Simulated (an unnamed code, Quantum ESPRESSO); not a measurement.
# Y2NOS MXene, 1 layer: response to a perpendicular field, part 2 of 7

How does Y2NOS MXene, 1 layer respond to a gate-like field without added charge?

Quantum ESPRESSO 7.5; plane-wave DFT, PBE, GBRV ultrasoft pseudopotentials; geometry and cross-check by the unnamed code with PAW datasets.

So far: The starting structure; Geometry from the unnamed code.

### 3. Ground state: no field

The zero-field run is the reference. tefield and dipfield are on already, so that all runs share k-points and boundary.

Level of this step: plane-wave DFT, PBE, GBRV ultrasoft pseudopotentials (Quantum ESPRESSO 7.5).

f0.in

```
&control
  prefix = 'f0'
  outdir = './out'
  pseudo_dir = './pseudo'
  calculation = 'scf'
  tprnfor = .true.
  tefield = .true.
  dipfield = .true.
/
&system
  ibrav = 0
  nat = 5
  ntyp = 4
  ecutwfc = 40
  ecutrho = 200
  occupations = 'smearing'
  smearing = 'fd'
  degauss = 0.004
  edir = 3
  emaxpos = 0.97
  eopreg = 0.04
  eamp = 0.0
/
&electrons
  conv_thr = 1e-09
  mixing_beta = 0.4
  electron_maxstep = 120
  mixing_mode = 'plain'
/
ATOMIC_SPECIES
  S   32.0600  s_pbe_v1.4.uspp.F.UPF
  Y   88.9058  y_pbe_v1.4.uspp.F.UPF
  N   14.0070  n_pbe_v1.2.uspp.F.UPF
  O   15.9990  o_pbe_v1.2.uspp.F.UPF
CELL_PARAMETERS angstrom
  3.53683010038968 -0.00000000000000 0.00000000000000
  -1.76841505019484 3.06298471580693 -0.00000000000000
  0.00000000000000 -0.00000000000000 22.94718251000000
ATOMIC_POSITIONS crystal
  S   0.333333333333 0.666666666667 0.373627184321
  Y   0.666666666667 0.333333333333 0.458790286720
  N   -0.000000000000 -0.000000000000 0.508632105784
  Y   0.333333333333 0.666666666667 0.583902719345
  O   0.666666666667 0.333333333333 0.615175043030
K_POINTS automatic
  12 12 1 0 0 0
```

Run with:

```console
OMP_NUM_THREADS=1 mpirun -n 4 pw.x -nk 4 -in f0.in > f0.out
```

The program printed:

```text
Program PWSCF v.7.5 starts
[citation notice left out]

     Parallel version (MPI & OpenMP), running on       4 processor cores
     Number of MPI processes:                 4
     Threads/MPI process:                     1

     MPI processes distributed on     1 nodes
[...]
Current dimensions of program PWSCF are:
     Max number of different atomic species (ntypx) = 10
     Max number of k-points (npk) =  40000
     Max angular momentum in pseudopotentials (lmaxx) =  4
     Presently no symmetry can be used with electric field

     K-points division:     npool     =       4
     Subspace diagonalization in iterative solution of the eigenvalue problem:
     a serial algorithm will be used

     G-vector sticks info
     --------------------
     sticks:   dense  smooth     PW     G-vecs:    dense   smooth      PW
     Sum         613     499    163                79863    57505   10943

     Using Slab Decomposition

     bravais-lattice index     =            0
     lattice parameter (alat)  =       6.6836  a.u.
     unit-cell volume          =    1677.5868 (a.u.)^3
     number of atoms/cell      =            5
     number of atomic types    =            4
     number of electrons       =        39.00
     number of Kohn-Sham states=           24
     kinetic-energy cutoff     =      40.0000  Ry
     charge density cutoff     =     200.0000  Ry
     scf convergence threshold =      1.0E-09
     mixing beta               =       0.4000
     number of iterations used =            8  plain     mixing
     Exchange-correlation= SLA  PW   PBE  PBE
                           (   1   4   3   4   0   0   0)

     celldm(1)=   6.683640  celldm(2)=   0.000000  celldm(3)=   0.000000
     celldm(4)=   0.000000  celldm(5)=   0.000000  celldm(6)=   0.000000

     crystal axes: (cart. coord. in units of alat)
               a(1) = (   1.000000  -0.000000   0.000000 )
               a(2) = (  -0.500000   0.866025  -0.000000 )
               a(3) = (   0.000000  -0.000000   6.488065 )

     reciprocal axes: (cart. coord. in units 2 pi/alat)
               b(1) = (  1.000000  0.577350  0.000000 )
               b(2) = (  0.000000  1.154701  0.000000 )
               b(3) = (  0.000000  0.000000  0.154129 )

     PseudoPot. # 1 for S  read from file:
     ./pseudo/s_pbe_v1.4.uspp.F.UPF
     Pseudo is Ultrasoft + core correction, Zval =  6.0
     Generated by new atomic code, or converted to UPF format
     Using radial grid of  907 points,  6 beta functions with:
                l(1) =   0
                l(2) =   0
                l(3) =   1
                l(4) =   1
                l(5) =   2
                l(6) =   2
     Q(r) pseudized with  8 coefficients,  rinner =    1.300   1.300   1.300
                                                       1.300   1.300

     PseudoPot. # 2 for Y  read from file:
     ./pseudo/y_pbe_v1.4.uspp.F.UPF
     Pseudo is Ultrasoft + core correction, Zval = 11.0
     Generated by new atomic code, or converted to UPF format
     Using radial grid of  885 points,  6 beta functions with:
                l(1) =   0
                l(2) =   0
                l(3) =   1
                l(4) =   1
                l(5) =   2
                l(6) =   2
     Q(r) pseudized with  8 coefficients,  rinner =    1.200   1.200   1.200
                                                       1.200   1.200

     PseudoPot. # 3 for N  read from file:
     ./pseudo/n_pbe_v1.2.uspp.F.UPF
     Pseudo is Ultrasoft + core correction, Zval =  5.0
     Generated by new atomic code, or converted to UPF format
     Using radial grid of  729 points,  4 beta functions with:
                l(1) =   0
                l(2) =   0
                l(3) =   1
                l(4) =   1
     Q(r) pseudized with  8 coefficients,  rinner =    0.900   0.900   0.900

     PseudoPot. # 4 for O  read from file:
     ./pseudo/o_pbe_v1.2.uspp.F.UPF
     Pseudo is Ultrasoft + core correction, Zval =  6.0
     Generated by new atomic code, or converted to UPF format
     Using radial grid of  737 points,  5 beta functions with:
                l(1) =   0
                l(2) =   0
                l(3) =   1
                l(4) =   1
                l(5) =   2
     Q(r) pseudized with  8 coefficients,  rinner =    0.900   0.900   0.900
                                                       0.900   0.900

     atomic species   valence    mass     pseudopotential
     S                 6.00    32.06000     S ( 1.00)
     Y                11.00    88.90580     Y ( 1.00)
     N                 5.00    14.00700     N ( 1.00)
     O                 6.00    15.99900     O ( 1.00)

     No symmetry found

   Cartesian axes

     site n.     atom                  positions (alat units)
         1        S      tau(   1) = (  -0.0000000   0.5773503   2.4241173  )
         2        Y      tau(   2) = (   0.5000000   0.2886751   2.9766611  )
         3        N      tau(   3) = (   0.0000000   0.0000000   3.3000380  )
         4        Y      tau(   4) = (  -0.0000000   0.5773503   3.7883986  )
         5        O      tau(   5) = (   0.5000000   0.2886751   3.9912955  )

     number of k points=    74  Fermi-Dirac smearing, width (Ry)=  0.0040
                       cart. coord. in units 2pi/alat
        k(    1) = (   0.0000000   0.0000000   0.0000000), wk =   0.0138889
        k(    2) = (   0.0000000   0.0962250   0.0000000), wk =   0.0277778
        k(    3) = (   0.0000000   0.1924501   0.0000000), wk =   0.0277778
        k(    4) = (   0.0000000   0.2886751   0.0000000), wk =   0.0277778
        k(    5) = (   0.0000000   0.3849002   0.0000000), wk =   0.0277778
        k(    6) = (   0.0000000   0.4811252   0.0000000), wk =   0.0277778
        k(    7) = (   0.0000000  -0.5773503   0.0000000), wk =   0.0138889
        k(    8) = (   0.0833333   0.0481125   0.0000000), wk =   0.0277778
        k(    9) = (   0.0833333   0.1443376   0.0000000), wk =   0.0277778
        k(   10) = (   0.0833333   0.2405626   0.0000000), wk =   0.0277778
[...]
k(   74) = (  -0.5000000  -0.8660254   0.0000000), wk =   0.0138889

     Dense  grid:    79863 G-vectors     FFT dimensions: (  32,  32, 200)

     Smooth grid:    57505 G-vectors     FFT dimensions: (  27,  27, 180)

     Initial potential from superposition of free atoms

     starting charge      38.9910, renormalised to      39.0000

     negative rho (up, down):  4.011E-04 0.000E+00

[...]
Dipole                0.1146 Ry au,          0.2912 Debye
[...]
total energy              =    -262.72308525 Ry
     estimated scf accuracy    <       0.01562525 Ry

     iteration #  9     ecut=    40.00 Ry     beta= 0.40
[...]
negative rho (up, down):  4.017E-04 0.000E+00

[...]
Dipole                0.1249 Ry au,          0.3174 Debye
[...]
total energy              =    -262.72482153 Ry
     estimated scf accuracy    <       0.00212847 Ry

     iteration # 10     ecut=    40.00 Ry     beta= 0.40
[...]
negative rho (up, down):  4.154E-04 0.000E+00

[...]
Dipole                0.1376 Ry au,          0.3497 Debye
[...]
total energy              =    -262.72485262 Ry
     estimated scf accuracy    <       0.00142437 Ry

     iteration # 11     ecut=    40.00 Ry     beta= 0.40
[...]
negative rho (up, down):  4.475E-04 0.000E+00

[...]
Dipole                0.1496 Ry au,          0.3802 Debye
[...]
total energy              =    -262.72506644 Ry
     estimated scf accuracy    <       0.00026547 Ry

     iteration # 12     ecut=    40.00 Ry     beta= 0.40
[...]
negative rho (up, down):  4.755E-04 0.000E+00

[...]
Dipole                0.1549 Ry au,          0.3937 Debye
[...]
total energy              =    -262.72507975 Ry
     estimated scf accuracy    <       0.00005555 Ry

     iteration # 13     ecut=    40.00 Ry     beta= 0.40
[...]
negative rho (up, down):  4.820E-04 0.000E+00

[...]
Dipole                0.1554 Ry au,          0.3949 Debye
[...]
total energy              =    -262.72508956 Ry
     estimated scf accuracy    <       0.00000510 Ry

     iteration # 14     ecut=    40.00 Ry     beta= 0.40
[...]
negative rho (up, down):  4.815E-04 0.000E+00

[...]
Dipole                0.1550 Ry au,          0.3939 Debye
[...]
total energy              =    -262.72509072 Ry
     estimated scf accuracy    <       0.00000229 Ry

     iteration # 15     ecut=    40.00 Ry     beta= 0.40
[...]
negative rho (up, down):  4.819E-04 0.000E+00

[...]
Dipole                0.1548 Ry au,          0.3934 Debye
[...]
total energy              =    -262.72509098 Ry
     estimated scf accuracy    <       0.00000007 Ry

     iteration # 16     ecut=    40.00 Ry     beta= 0.40
[...]
negative rho (up, down):  4.835E-04 0.000E+00

[...]
Dipole                0.1549 Ry au,          0.3936 Debye
[...]
total energy              =    -262.72509102 Ry
     estimated scf accuracy    <       0.00000008 Ry

     iteration # 17     ecut=    40.00 Ry     beta= 0.40
[...]
negative rho (up, down):  4.838E-04 0.000E+00

[...]
Dipole                0.1549 Ry au,          0.3938 Debye
[...]
total energy              =    -262.72509104 Ry
     estimated scf accuracy    <          7.2E-09 Ry

     iteration # 18     ecut=    40.00 Ry     beta= 0.40
[...]
negative rho (up, down):  4.837E-04 0.000E+00

[...]
Dipole                0.1549 Ry au,          0.3937 Debye
[...]
End of self-consistent calculation

          k = 0.0000 0.0000 0.0000 (  7167 PWs)   bands (ev):

   -41.8143 -41.7138 -22.2818 -21.8641 -21.6175 -21.6175 -21.5166 -21.5166
   -17.4116 -13.1551 -12.3548  -4.2382  -4.1563  -4.1563  -3.2860  -2.3473
    -2.3473  -1.9265  -0.5784  -0.5784   2.8588   3.1266   3.1266   3.1704

          k = 0.0000 0.0962 0.0000 (  7189 PWs)   bands (ev):

   -41.8099 -41.7092 -22.2656 -21.8906 -21.6617 -21.6284 -21.5835 -21.5265
   -17.3322 -13.0951 -12.3579  -4.3583  -4.0916  -3.9637  -3.2849  -2.5419
    -2.3312  -1.7346  -0.9416  -0.6730   2.7872   3.0833   3.2205   3.2497

          k = 0.0000 0.1925 0.0000 (  7179 PWs)   bands (ev):

   -41.7978 -41.6968 -22.2260 -22.0179 -21.7884 -21.6778 -21.6582 -21.5534
   -17.1411 -12.9411 -12.3528  -4.3961  -3.9153  -3.7336  -3.3787  -2.6044
    -2.3003  -1.7985  -1.5445  -0.8895   2.4014   3.0954   3.4672   3.5933

          k = 0.0000 0.2887 0.0000 (  7152 PWs)   bands (ev):

   -41.7813 -41.6797 -22.2994 -22.1440 -21.9370 -21.7079 -21.6985 -21.5896
   -16.9300 -12.7787 -12.2861  -4.3695  -3.6789  -3.5908  -3.4100  -2.7640
    -2.3340  -2.2905  -1.6461  -1.1054   2.0416   3.1386   3.8497   4.0012

          k = 0.0000 0.3849 0.0000 (  7168 PWs)   bands (ev):

   -41.7648 -41.6625 -22.5386 -22.1897 -21.9826 -21.7386 -21.7169 -21.6253
   -16.7661 -12.7043 -12.1120  -4.4040  -3.6544  -3.4550  -3.3293  -3.1523
    -2.3142  -2.2259  -1.8839  -1.2463   1.8186   3.3801   4.1338   4.3710

          k = 0.0000 0.4811 0.0000 (  7170 PWs)   bands (ev):

   -41.7527 -41.6498 -22.7115 -22.2813 -21.9382 -21.7677 -21.7259 -21.6512
   -16.6716 -12.6910 -11.9269  -4.5498  -3.9622  -3.3073  -3.1457  -3.0171
    -2.3435  -2.3079  -2.0029  -1.3095   1.7025   3.7858   4.1977   4.6823

[...]
the Fermi energy is    -1.4093 ev

!    total energy              =    -262.72509104 Ry
     estimated scf accuracy    <          8.0E-10 Ry
     smearing contrib. (-TS)   =      -0.00193311 Ry
     internal energy E=F+TS    =    -262.72315793 Ry

     The total energy is F=E-TS. E is the sum of the following terms:
     one-electron contribution =   -1817.53711921 Ry
     hartree contribution      =     913.48327238 Ry
     xc contribution           =     -76.03184239 Ry
     ewald contribution        =     717.36235155 Ry
     electric field correction =       0.00017974 Ry

     convergence has been achieved in  18 iterations

     negative rho (up, down):  4.837E-04 0.000E+00

     Forces acting on atoms (cartesian axes, Ry/au):

     atom    1 type  1   force =     0.00000005    0.00000012    0.00021980
     atom    2 type  2   force =    -0.00000002   -0.00000026   -0.00018602
     atom    3 type  3   force =    -0.00000003    0.00000009    0.00013688
     atom    4 type  2   force =     0.00000006    0.00000006   -0.00042092
     atom    5 type  4   force =    -0.00000006   -0.00000001    0.00025027

     Total force =     0.000584     Total SCF correction =     0.000042

[...]
=------------------------------------------------------------------------------=
   JOB DONE.
=------------------------------------------------------------------------------=
[key lines of the parts left out:]
Dipole field          0.0012 Ry au,
```

Hardware: 4 MPI ranks of Intel Xeon 6975P-C (Granite Rapids), shared host.

Numbers from this step:

| Property | Result |
| --- | --- |
| free energy | -3574.5570 eV |
| energy at zero smearing | -3574.5438 eV |
| Fermi energy | -1.409 eV |
| dipole along the normal | 0.08197 e·Å |

The run needed 18 iterations to bring the estimated error under 1e-09 Ry; the largest force on any atom, held or free, is 0.01 eV/Å.

### 4. Potential by pp.x

The vacuum level is read from the electrostatic potential (plot_num = 11), averaged over planes.

f0.pot.in

```
&inputpp
  prefix = 'f0'
  outdir = './out'
  filplot = 'f0.pot.dat'
  plot_num = 11
/
```

Run with:

```console
OMP_NUM_THREADS=1 mpirun -n 4 pp.x -in f0.pot.in > f0.pot.out
```

This step gave:

* work function of the upper face: 5.921 eV
* slope of the potential above: -3.12e-6 eV/Å
* upper vacuum line continued to the top atoms, over the Fermi level: 5.921 eV
* work function of the lower face: 7.290 eV
* slope of the potential below: -6.73e-6 eV/Å
* lower vacuum line continued to the bottom atoms, over the Fermi level: 7.290 eV

The vacuum is flat to 0.1 meV/Å, so its level is well defined. Inside the slab the curve depends on the local part of the pseudopotentials; only the vacuum level has a meaning of its own.

[end of part 2 of 7]

[Logs are printed without paths, hosts, clocks, repeated set-up lines and the standing remarks that a program may print on its own settings, such as how far it seeks lower states.]

[Hosts, paths, dates, database ids (printed as entryN), source tags and the programs' standing remarks are cut or masked in the printed files.]

[Maps of the electrostatic potential energy from the unnamed code leave out the sawtooth potential of an applied field or a dipole correction, so their vacuum need not be flat; planar profiles and work functions include it.]
